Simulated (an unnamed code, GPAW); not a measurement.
# Geometry or basis: what sets the conductance of propane-1,3-diamine between two Ir chains, part 3 of 4

Wanted: T(E) of propane-1,3-diamine between two Ir chains at a relaxed geometry in two programs, beside the unrelaxed structure.

GPAW 26.7.0 and the unnamed code; unnamed-code plane waves; relaxation of the junction with the lead ends held; PAW set soft_1 (the session's first sound run).

So far, transmission at the Fermi level (one spin): step 3 (plane waves, PBE) 0.00958. Also conductance of the perfect lead (G₀): step 3 5.81.

### 4. GPAW, dzp

The script solves lead and junction separately, takes H and S in the orbital basis, and joins semi-infinite leads through their self-energies; the dzp basis is the working standard.

This step: GPAW LCAO, PAW setups; Landauer transmission from Green's functions with principal layers (ASE), zero bias (GPAW 26.7.0).

File run.py:

```python
import json
import numpy as np
from ase import Atoms
from ase.transport.calculators import TransportCalculator
from gpaw import GPAW, FermiDirac
from gpaw.lcao.tools import get_lcao_hamiltonian
from scipy.linalg import eigh

# The junction with lead layers at both ends, along the third cell vector
device = Atoms(
    ['Ir', 'Ir', 'Ir', 'Ir', 'Ir', 'Ir', 'Ir', 'Ir', 'H', 'H', 'N', 'H', 'H', 'C', 'H', 'H', 'C', 'C', 'H', 'H', 'N', 'H', 'H', 'Ir', 'Ir', 'Ir', 'Ir', 'Ir', 'Ir', 'Ir', 'Ir'],
    positions=[
        [5.00014, 4.50000, 1.15000],
        [5.00014, 4.50000, 3.45000],
        [5.00014, 4.50000, 5.75000],
        [5.00014, 4.50000, 8.05000],
        [5.00014, 4.50000, 10.35000],
        [5.00014, 4.50000, 12.65000],
        [3.62246, 4.49609, 14.50827],
        [4.18722, 4.50186, 16.69823],
        [2.88129, 3.68665, 18.88006],
        [2.89087, 5.32409, 18.88084],
        [3.50301, 4.50173, 18.90289],
        [4.95345, 3.60983, 20.14362],
        [4.96499, 5.37505, 20.14326],
        [4.30688, 4.49671, 20.17761],
        [2.80289, 3.62265, 21.48928],
        [2.81366, 5.39042, 21.48830],
        [3.46760, 4.50251, 21.48872],
        [4.30713, 4.49820, 22.79978],
        [4.96403, 5.37748, 22.83351],
        [4.95506, 3.61228, 22.83353],
        [3.50402, 4.50232, 24.07459],
        [2.89089, 5.32385, 24.09744],
        [2.88349, 3.68640, 24.09800],
        [4.18671, 4.50034, 26.27999],
        [3.62341, 4.50367, 28.47088],
        [5.00014, 4.50000, 30.32963],
        [5.00014, 4.50000, 32.62963],
        [5.00014, 4.50000, 34.92963],
        [5.00014, 4.50000, 37.22963],
        [5.00014, 4.50000, 39.52963],
        [5.00014, 4.50000, 41.82963]],
    cell=[[10.00028, 0.0, 0.0], [0.0, 9.0, 0.0], [0.0, 0.0, 42.97963]],
    pbc=True)

# One principal layer of the lead: the first 5 atoms of the device
lead = Atoms(
    ['Ir', 'Ir', 'Ir', 'Ir', 'Ir'],
    positions=[
        [5.00014, 4.50000, 1.15000],
        [5.00014, 4.50000, 3.45000],
        [5.00014, 4.50000, 5.75000],
        [5.00014, 4.50000, 8.05000],
        [5.00014, 4.50000, 10.35000]],
    cell=[[10.00028, 0.0, 0.0], [0.0, 9.0, 0.0], [0.0, 0.0, 11.5]],
    pbc=True)

settings = dict(mode='lcao', basis='dzp', xc='PBE', h=0.18,
                occupations=FermiDirac(0.1), maxiter=250,
                mixer=dict(beta=0.1, nmaxold=8, weight=100.0),
                convergence=dict(density=0.0001))
energies = np.arange(-2, 2 + 1e-9, 0.025)
eta = 0.0001
n1, n2 = 1, 1
# k and -k transmit alike, so half of the mesh across the current serves
mesh = [(i, j) for i in range(n1) for j in range(n2) if (i, j) <= (-i % n1, -j % n2)]
weights = np.array([1 if (i, j) == (-i % n1, -j % n2) else 2 for i, j in mesh]) / (n1 * n2)

# [... helper functions left out ...]
fermi_lead = ground_state(lead, (1, 1, 10), 'lead.txt')
fermi_device = ground_state(device, (1, 1, 2), 'device.txt')
# [... loop over the mesh left out, but for ...]
        # Shift the lead onto the potential of the device's first layer
        shift = ((H[:, 0, 0] - H0[:, 0, 0]) / S0[0, 0]).real.mean()
# [...]
kT = 8.617333e-5 * 300
bias = [0.1, 0.2, 0.5, 1.0, 1.5, 2.0]
# [... integrals and printing left out ...]
```

Started as:

```sh
OMP_NUM_THREADS=1 OPENBLAS_NUM_THREADS=1 python run.py
```

Numbers of over 12 decimals in the logs are rounded to 6 here.

The program printed:

```text
basis functions: device 547, principal layer 135
Fermi level: lead -4.0319 eV, device -3.3325 eV; lead shifted by -0.0067 eV
largest coupling past the next layer 1.48e-06 eV, largest misfit of the first layer 0.181 eV
  E-E_F (eV)   T (one spin)  [channel counts left out]
    -2.000    3.0658e-03
    -1.975    2.8098e-03
    -1.950    2.5387e-03
    -1.925    2.2807e-03
    -1.900    2.0454e-03
    -1.875    1.8358e-03
    -1.850    1.6510e-03
    -1.825    1.4909e-03
    -1.800    1.3537e-03
    -1.775    1.2382e-03
    -1.750    1.1430e-03
    -1.725    1.0680e-03
    -1.700    1.0102e-03
    -1.675    9.6732e-04
    -1.650    9.3383e-04
    -1.625    9.0239e-04
[...]
1.825    1.6397e-02
     1.850    1.5046e-02
     1.875    1.3662e-02
     1.900    1.2155e-02
     1.925    9.9453e-03
     1.950    8.7056e-03
     1.975    8.6575e-03
     2.000    8.7207e-03
conductance at 300 K: 0.018928 G0 a cell; thermopower -4.929 uV/K
current from the zero-bias T(E) at 0.1 V: 0.14897 uA
current from the zero-bias T(E) at 0.2 V: 0.31155 uA
current from the zero-bias T(E) at 0.5 V: 0.85393 uA
current from the zero-bias T(E) at 1.0 V: 1.4376 uA
current from the zero-bias T(E) at 1.5 V: 1.7962 uA
current from the zero-bias T(E) at 2.0 V: 2.0468 uA
```

This step gave:

```yaml
conductance: 0.01893 G₀
largest_coupling_past_the_next_principal_layer: 1.48e-6 eV
largest_misfit_of_the_first_principal_layer: 0.1806 eV
shift_that_aligns_the_lead: -0.006681 eV
basis_functions_of_the_junction: 547
basis_functions_of_a_principal_layer: 135
transmission_at_the_fermi_level_one_spin: 0.01808
```

One spin. Table of transmission, zone mean by energy, zero at the Fermi level:

```
energy (eV)  transmission, zone mean
     -2.000                  0.00307
     -1.800                  0.00135
     -1.600                   8.7e-4
     -1.400                   5.9e-4
     -1.200                   5.1e-4
     -1.000                   5.1e-4
     -0.800                   5.3e-4
     -0.600                  0.00101
     -0.400                  0.00499
     -0.200                   0.0207
     -0.150                   0.0216
      0.000                   0.0181
      0.150                   0.0295
      0.200                   0.0281
      0.400                   0.0216
      0.600                   0.0179
      0.800                   0.0141
      1.000                   0.0122
      1.200                   0.0178
      1.400                   0.0252
      1.525                   0.0273
      1.600                   0.0264
      1.800                   0.0177
      2.000                  0.00872
```

Not self-consistent under bias; the bias window is split evenly. The current through one cell, from the zero-bias transmission by bias:

```csv
bias (V),"current through one cell, from the zero-bias transmission (μA)"
0.100,0.149
0.200,0.312
0.500,0.854
1.000,1.44
1.500,1.80
2.000,2.05
```

Transmission of the three most open eigenchannels against energy, zero at the Fermi level:

```
energy (eV)  channel 1  channel 2  channel 3
     -2.000    0.00306     5.5e-6     1.8e-6
     -1.900    0.00204     4.6e-6     2.8e-6
     -1.800    0.00134     1.4e-5     1.6e-6
     -1.700     9.6e-4     4.7e-5     7.8e-7
     -1.600     7.9e-4     7.1e-5     3.4e-7
     -1.500     6.9e-4     9.3e-6     2.3e-7
     -1.400     5.8e-4     6.7e-6     1.1e-7
     -1.300     5.3e-4     7.3e-6     1.6e-6
     -1.200     5.0e-4     5.7e-6     4.3e-6
     -1.100     4.9e-4     8.8e-6     3.7e-6
     -1.000     4.9e-4     1.2e-5     3.9e-6
     -0.900     4.9e-4     1.6e-5     5.0e-6
     -0.800     5.1e-4     1.8e-5     7.5e-6
     -0.700     6.1e-4     1.9e-5     1.2e-5
     -0.600     9.8e-4     2.0e-5     1.4e-5
     -0.500    0.00203     2.1e-5     1.2e-5
     -0.400    0.00495     2.4e-5     6.5e-6
     -0.300     0.0122     2.9e-5     2.2e-5
     -0.200     0.0206     5.7e-5     2.9e-5
     -0.100     0.0204     1.8e-5     5.9e-6
      0.000     0.0181     6.1e-6     7.9e-7
      0.100     0.0257     1.3e-6     7.8e-7
      0.200     0.0280     1.5e-5     7.7e-7
      0.300     0.0243     2.9e-5     6.4e-7
      0.400     0.0216     1.3e-5     7.0e-7
      0.500     0.0196     4.8e-6     6.8e-7
      0.600     0.0179     2.0e-6     6.0e-7
      0.700     0.0161     9.9e-7     4.7e-7
      0.800     0.0141     5.4e-7     2.8e-7
      0.900     0.0108     3.2e-7     2.8e-8
      1.000     0.0122     2.0e-7     5.8e-8
      1.100     0.0145     1.3e-7     1.2e-7
      1.200     0.0178     2.3e-7     8.0e-8
      1.300     0.0216     4.4e-7     4.7e-8
      1.400     0.0252     8.7e-7     2.4e-8
      1.500     0.0272     1.7e-6     8.7e-9
      1.600     0.0264     3.5e-6    7.1e-10
      1.700     0.0228     6.9e-6     1.9e-9
      1.800     0.0177     1.2e-5     1.1e-8
      1.900     0.0121     1.1e-5     9.7e-9
      2.000    0.00872    1.0e-12    1.0e-12
```

At the Fermi level T is 0.0181 against 0.00958 in plane waves. Couplings past the next layer reach 1.5e-6 eV, small enough to drop; the matrix elements of the cell's first layer differ from the bulk lead's by up to 0.18 eV. That layer keeps its own values in the calculation, and only beyond it is the lead taken as perfect. The Fermi levels of lead and junction count from different zeros of potential, one for each periodic cell; with both set to zero, the small remaining shift is what aligns them. Without spin-orbit coupling, which is large for these atoms, channel counts and T are those of the scalar-relativistic bands. By hand: G = 0.01893 × 77.48 μS = 1.47 μS, a resistance of 682 kΩ; at 0.1 V a linear junction would pass 0.147 μA, and the integral over the bias window gives 0.149 μA.

### 5. GPAW, szp: basis = "szp(dzp)"

One radial function a shell plus polarisation makes the matrices smaller; the question is what that costs.

run.py: that of step 4 with these lines changed.

```diff
@@ -58,3 +58,3 @@
 
-settings = dict(mode='lcao', basis='dzp', xc='PBE', h=0.18,
+settings = dict(mode='lcao', basis='szp(dzp)', xc='PBE', h=0.18,
                 occupations=FermiDirac(0.1), maxiter=250,
```

The program printed:

```text
basis functions: device 325, principal layer 75
Fermi level: lead -3.7489 eV, device -3.0220 eV; lead shifted by -0.0131 eV
largest coupling past the next layer 1.48e-06 eV, largest misfit of the first layer 0.179 eV
  E-E_F (eV)   T (one spin)  channels
    -2.000    1.4397e-03    4.0000
    -1.975    1.3426e-03    4.0000
    -1.950    1.2550e-03    4.0000
[...]
1.975    2.6663e-02    1.0000
     2.000    2.5428e-02    1.0000
conductance at 300 K: 0.046575 G0 a cell; thermopower -5.232 uV/K
current from the zero-bias T(E) at 0.1 V: 0.36597 uA
current from the zero-bias T(E) at 0.2 V: 0.76009 uA
current from the zero-bias T(E) at 0.5 V: 1.9616 uA
current from the zero-bias T(E) at 1.0 V: 3.0131 uA
current from the zero-bias T(E) at 1.5 V: 3.6003 uA
current from the zero-bias T(E) at 2.0 V: 4.0462 uA
```

This step gave:

```
conductance                                 : 0.04658 G₀
largest misfit of the first principal layer : 0.1794 eV
shift that aligns the lead                  : -0.01308 eV
basis functions of the junction             : 325
basis functions of a principal layer        : 75
transmission at the Fermi level (one spin)  : 0.04463
```

One spin. Transmission, zone mean against energy, zero at the Fermi level:

```csv
energy (eV),"transmission, zone mean"
-2.000,0.00144
-1.800,9.3e-4
-1.600,7.4e-4
-1.400,5.9e-4
-1.200,7.9e-4
-1.000,9.0e-4
-0.800,0.00103
-0.600,0.00194
-0.400,0.00882
-0.200,0.0482
-0.150,0.0527
0.000,0.0446
0.125,0.0683
0.200,0.0560
0.400,0.0365
0.600,0.0289
0.800,0.0193
1.000,0.0250
1.200,0.0383
1.400,0.0517
1.475,0.0529
1.600,0.0479
1.800,0.0337
2.000,0.0254
```

The conductance, 0.0466 G₀, lies 146 % above that of the dzp run.

### 6. Minimal basis

One function for each valence shell of the setup, as for a first survey of a large system.

run.py: that of step 5 with these lines changed.

```diff
@@ -58,3 +58,3 @@
 
-settings = dict(mode='lcao', basis='szp(dzp)', xc='PBE', h=0.18,
+settings = dict(mode='lcao', basis='sz(dzp)', xc='PBE', h=0.18,
                 occupations=FermiDirac(0.1), maxiter=250,
```

The program printed:

```text
basis functions: device 222, principal layer 60
Fermi level: lead -3.7562 eV, device -2.9354 eV; lead shifted by -0.0121 eV
largest coupling past the next layer 1.47e-06 eV, largest misfit of the first layer 0.197 eV
  E-E_F (eV)   T (one spin)  [channel counts left out]
    -2.000    1.0169e-03
    -1.975    9.5798e-04
    -1.950    9.0679e-04
[...]
1.975    3.5867e-02
     2.000    1.7072e-02
conductance at 300 K: 0.046334 G0 a cell; thermopower -4.932 uV/K
current from the zero-bias T(E) at 0.1 V: 0.36311 uA
current from the zero-bias T(E) at 0.2 V: 0.74847 uA
current from the zero-bias T(E) at 0.5 V: 1.8814 uA
current from the zero-bias T(E) at 1.0 V: 2.8568 uA
current from the zero-bias T(E) at 1.5 V: 3.3872 uA
current from the zero-bias T(E) at 2.0 V: 3.7945 uA
```

This step gave:

```
conductance                                    : 0.04633 G₀
largest coupling past the next principal layer : 1.47e-6 eV
largest misfit of the first principal layer    : 0.1973 eV
shift that aligns the lead                     : -0.01206 eV
basis functions of the junction                : 222
basis functions of a principal layer           : 60
transmission at the Fermi level (one spin)     : 0.04475
```

One spin. Transmission, zone mean against energy, zero at the Fermi level:

| energy (eV) | transmission, zone mean |
| --- | --- |
| -2.000 | 0.00102 |
| -1.800 | 7.3e-4 |
| -1.600 | 5.7e-4 |
| -1.400 | 5.3e-4 |
| -1.200 | 7.8e-4 |
| -1.000 | 9.0e-4 |
| -0.800 | 0.00104 |
| -0.600 | 0.00205 |
| -0.400 | 0.00864 |
| -0.200 | 0.0447 |
| -0.150 | 0.0501 |
| 0.000 | 0.0448 |
| 0.125 | 0.0650 |
| 0.200 | 0.0520 |
| 0.400 | 0.0335 |
| 0.600 | 0.0260 |
| 0.800 | 0.0178 |
| 1.000 | 0.0231 |
| 1.200 | 0.0348 |
| 1.400 | 0.0467 |
| 1.475 | 0.0479 |
| 1.600 | 0.0441 |
| 1.800 | 0.0343 |
| 2.000 | 0.0171 |

The conductance, 0.0463 G₀, lies 145 % above that of the dzp run.

### 7. LDA in the dzp basis: xc = "LDA"

Back in the dzp basis, the functional changes from PBE to LDA, to set the spread between functionals beside that between bases.

run.py: that of step 6 with these lines changed.

```diff
@@ -58,3 +58,3 @@
 
-settings = dict(mode='lcao', basis='sz(dzp)', xc='PBE', h=0.18,
+settings = dict(mode='lcao', basis='dzp', xc='LDA', h=0.18,
                 occupations=FermiDirac(0.1), maxiter=250,
```

The program printed:

```text
basis functions: device 547, principal layer 135
Fermi level: lead -4.3274 eV, device -3.6084 eV; lead shifted by -0.0098 eV
largest coupling past the next layer 1.53e-06 eV, largest misfit of the first layer 0.187 eV
  E-E_F (eV)   T (one spin)  [channel counts left out]
    -2.000    3.0226e-03
    -1.975    2.7446e-03
    -1.950    2.4710e-03
[...]
1.975    7.8191e-03
     2.000    7.9699e-03
conductance at 300 K: 0.020965 G0 a cell; thermopower -4.4 uV/K
current from the zero-bias T(E) at 0.1 V: 0.16497 uA
current from the zero-bias T(E) at 0.2 V: 0.34453 uA
current from the zero-bias T(E) at 0.5 V: 0.93759 uA
current from the zero-bias T(E) at 1.0 V: 1.549 uA
current from the zero-bias T(E) at 1.5 V: 1.9045 uA
current from the zero-bias T(E) at 2.0 V: 2.1473 uA
```

Numbers from this step:

```yaml
conductance: 0.02097 G₀
largest_coupling_past_the_next_principal_layer: 1.53e-6 eV
largest_misfit_of_the_first_principal_layer: 0.1874 eV
shift_that_aligns_the_lead: -0.009763 eV
basis_functions_of_the_junction: 547
basis_functions_of_a_principal_layer: 135
transmission_at_the_fermi_level_one_spin: 0.02003
```

One spin. The transmission, zone mean by energy, zero at the Fermi level:

| energy (eV) | transmission, zone mean |
| --- | --- |
| -2.000 | 0.00302 |
| -1.900 | 0.00198 |
| -1.800 | 0.00133 |
| -1.700 | 0.00103 |
| -1.600 | 8.8e-4 |
| -1.500 | 7.1e-4 |
| -1.400 | 6.0e-4 |
| -1.300 | 5.5e-4 |
| -1.200 | 5.3e-4 |
| -1.100 | 5.3e-4 |
| -1.000 | 5.3e-4 |
| -0.900 | 5.3e-4 |
| -0.800 | 5.6e-4 |
| -0.700 | 6.7e-4 |
| -0.600 | 0.00105 |
| -0.500 | 0.00211 |
| -0.400 | 0.00513 |
| -0.300 | 0.0129 |
| -0.200 | 0.0226 |
| -0.150 | 0.0239 |
| -0.100 | 0.0227 |
| 0.000 | 0.0200 |
| 0.100 | 0.0270 |
| 0.150 | 0.0327 |
| 0.200 | 0.0306 |
| 0.300 | 0.0256 |
| 0.400 | 0.0222 |
| 0.500 | 0.0198 |
| 0.600 | 0.0177 |
| 0.700 | 0.0157 |
| 0.800 | 0.0136 |
| 0.900 | 0.0105 |
| 1.000 | 0.0119 |
| 1.100 | 0.0143 |
| 1.200 | 0.0175 |
| 1.300 | 0.0210 |
| 1.400 | 0.0241 |
| 1.500 | 0.0254 |
| 1.600 | 0.0240 |
| 1.700 | 0.0203 |
| 1.800 | 0.0155 |
| 1.900 | 0.00997 |
| 2.000 | 0.00797 |

The conductance, 0.0210 G₀, lies 11 % above that of the dzp run.

### 8. The structure as built: geometry = "as built"

The dzp basis with PBE on the structure as first built shows what the relaxation was worth.

run.py: that of step 7 with these lines changed.

```diff
@@ -18,21 +18,21 @@
         [5.00014, 4.50000, 12.65000],
-        [3.62246, 4.49609, 14.50827],
-        [4.18722, 4.50186, 16.69823],
-        [2.88129, 3.68665, 18.88006],
-        [2.89087, 5.32409, 18.88084],
-        [3.50301, 4.50173, 18.90289],
-        [4.95345, 3.60983, 20.14362],
-        [4.96499, 5.37505, 20.14326],
-        [4.30688, 4.49671, 20.17761],
-        [2.80289, 3.62265, 21.48928],
-        [2.81366, 5.39042, 21.48830],
-        [3.46760, 4.50251, 21.48872],
-        [4.30713, 4.49820, 22.79978],
-        [4.96403, 5.37748, 22.83351],
-        [4.95506, 3.61228, 22.83353],
-        [3.50402, 4.50232, 24.07459],
-        [2.89089, 5.32385, 24.09744],
-        [2.88349, 3.68640, 24.09800],
-        [4.18671, 4.50034, 26.27999],
-        [3.62341, 4.50367, 28.47088],
+        [5.00014, 4.50000, 14.95000],
+        [5.00014, 4.50000, 17.25000],
+        [3.33807, 3.68582, 19.02202],
+        [3.33807, 5.31417, 19.02202],
+        [3.95164, 4.50000, 19.02320],
+        [5.41922, 3.61774, 20.21862],
+        [5.41922, 5.38226, 20.21862],
+        [4.77006, 4.50000, 20.23140],
+        [3.25000, 3.61695, 21.48982],
+        [3.25000, 5.38303, 21.48982],
+        [3.90211, 4.49999, 21.48982],
+        [4.77006, 4.49999, 22.74823],
+        [5.41922, 5.38225, 22.76101],
+        [5.41922, 3.61773, 22.76101],
+        [3.95164, 4.50000, 23.95643],
+        [3.33807, 5.31417, 23.95762],
+        [3.33807, 3.68582, 23.95762],
+        [5.00014, 4.50000, 25.72963],
+        [5.00014, 4.50000, 28.02963],
         [5.00014, 4.50000, 30.32963],
@@ -58,3 +58,3 @@
 
-settings = dict(mode='lcao', basis='dzp', xc='LDA', h=0.18,
+settings = dict(mode='lcao', basis='dzp', xc='PBE', h=0.18,
                 occupations=FermiDirac(0.1), maxiter=250,
```

The program printed:

```text
basis functions: device 547, principal layer 135
Fermi level: lead -4.0319 eV, device -3.3924 eV; lead shifted by -0.0068 eV
largest coupling past the next layer 1.48e-06 eV, largest misfit of the first layer 0.177 eV
  E-E_F (eV)   T (one spin)  [channel counts left out]
    -2.000    5.8497e-03
    -1.975    5.7501e-03
    -1.950    5.7210e-03
[...]
1.975    1.5663e-02
     2.000    1.2516e-02
conductance at 300 K: 0.032562 G0 a cell; thermopower 5.688 uV/K
current from the zero-bias T(E) at 0.1 V: 0.25078 uA
current from the zero-bias T(E) at 0.2 V: 0.49275 uA
current from the zero-bias T(E) at 0.5 V: 1.1382 uA
current from the zero-bias T(E) at 1.0 V: 2.0418 uA
current from the zero-bias T(E) at 1.5 V: 2.8294 uA
current from the zero-bias T(E) at 2.0 V: 3.5087 uA
```

Numbers from this step:

| Property | Result |
| --- | --- |
| conductance | 0.03256 G₀ |
| largest coupling past the next principal layer | 1.48e-6 eV |
| largest misfit of the first principal layer | 0.1772 eV |
| shift that aligns the lead | -0.006788 eV |
| transmission at the Fermi level (one spin) | 0.03330 |

The conductance, 0.0326 G₀, lies 72 % above that of the dzp run.

### 9. The ladder

Times are wall times on the hardware named with each run. Results by setting:

```csv
no.,run,conductance (G₀),time,memory (GiB)
1,pw PBE,0.01039,5.1 min,6.4
2,dzp,0.01893,-,-
3,szp,0.04658,-,-
4,sz,0.04633,-,-
5,dzp LDA,0.02097,-,-
6,asbuilt,0.03256,-,-
```

(Part 3 of 4 ends here.)

[Logs are printed without paths, hosts, clocks, repeated set-up lines and the standing remarks that a program may print on its own settings, such as how far it seeks lower states.]

[Hosts, paths, dates, database ids (printed as entryN), source tags and the programs' standing remarks are cut or masked in the printed files.]
